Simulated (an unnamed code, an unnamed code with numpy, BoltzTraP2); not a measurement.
# Ba2TeS (invented, alpha-NaFeO2 type): Seebeck coefficient, 600 K against p-type doping, fitted and tested on a withheld row

System: Ba2TeS (invented, alpha-NaFeO2 type), 1 S, 1 Te and 2 Ba in the cell, space group R-3m. Cell as run: a = 8.076, b = 8.076, c = 8.076 Å, angles 33.3, 33.3, 33.3°, 4 atoms. From the study “Ba2TeS (invented, alpha-NaFeO2 type): band edges, effective masses and transport”.

Method: DFT LDA, scalar-relativistic, plane waves, PAW (unnamed code). Settings shared by all rows: cutoff 420 eV. Semilocal functionals usually give gaps that are too small, and light masses that are too light along with them. Spin–orbit coupling is left out, which can shift and split bands of the heavier elements. The structure was built on a prototype and is not known to exist; its stability against other structures was not tested.

Boltzmann transport in rigid bands with a constant relaxation time, without phonon drag. Mean of the diagonal.

Results; the value marked ? is withheld:

| p-type doping (cm⁻³) | Seebeck coefficient, 600 K (μV/K) |
| --- | --- |
| 1.000e17 | 829.4 |
| 1.000e18 | 631.2 |
| 3.000e18 | ? |
| 1.000e19 | 433.8 |
| 3.000e19 | 341.3 |
| 1.000e20 | 244.9 |
| 3.000e20 | 168.6 |
| 1.000e21 | 109.0 |

What Seebeck coefficient, 600 K should the row at p-type doping = 3.000e18 cm⁻³ hold? Fit a suitable law to the other rows.

**Law.** For a non-degenerate semiconductor the Seebeck coefficient moves by (k/e) ln 10 = 198 μV/K for each decade of carriers, a straight line in log10 n. Only rows with |S| over 200 μV/K (a picked bound, near the onset of degeneracy) and past any maximum of |S| are used. In symbols, S = c0 + c1 log10 n, with Seebeck coefficient, 600 K in μV/K.

**Fit.** Least squares on 5 rows: the means are 18.6954 for log10 n and 496.12 for the value; the sums about the means are Sxx = 5.76362 and Sxy = -1126.71. So c1 = Sxy/Sxx = -195.486 and c0 = 496.12 − c1 × 18.6954 = 4150.81.

| p-type doping (cm⁻³) | log10 n | computed | fit | computed − fit |
| --- | --- | --- | --- | --- |
| 1.000e17 | 17 | 829.4 | 827.55 | 1.85 |
| 1.000e18 | 18 | 631.2 | 632.06 | -0.86 |
| 1.000e19 | 19 | 433.8 | 436.58 | -2.78 |
| 3.000e19 | 19.477 | 341.3 | 343.33 | -2.03 |
| 1.000e20 | 20 | 244.9 | 241.09 | 3.81 |

The slope is -195 μV/K a decade, 99 % of the non-degenerate 198.

**Prediction.** At p-type doping = 3.000e18 cm⁻³, log10 n = 18.477, so the law predicts 538.82 μV/K. The computed value is 536.7 μV/K, 2.12 below the prediction (0.4 % of it). The row lies between fitted rows, so this is an interpolation. The miss is about equal to the rms residual of the fit, 2.47.

Wall times in the study that this comes from, which may hold more runs than are used here (unnamed code, LDA, Ba2TeS, 4 atoms, cutoff 420 eV), all on 2 threads of Arm Neoverse V1, shared host:

| run | k-mesh | dense mesh | runs | wall time |
| --- | --- | --- | --- | --- |
| SCF | 6×6×6 | – | 1 | 4.3 s |
| cell relaxation | 6×6×6 | – | 1 | 24 s |
| cell relaxation | 9×9×9 | – | 2 | 45 to 47 s each |
| SCF, dense-mesh levels and bands, from a saved state | 9×9×9 | 18×18×18 | 1 | 63 s |
| SCF and states at listed k-points, from a saved state | 9×9×9 | – | 3 | 13 to 26 s each |

[Hosts, paths, dates, database ids (printed as entryN), source tags and the programs' standing remarks are cut or masked in the printed files.]
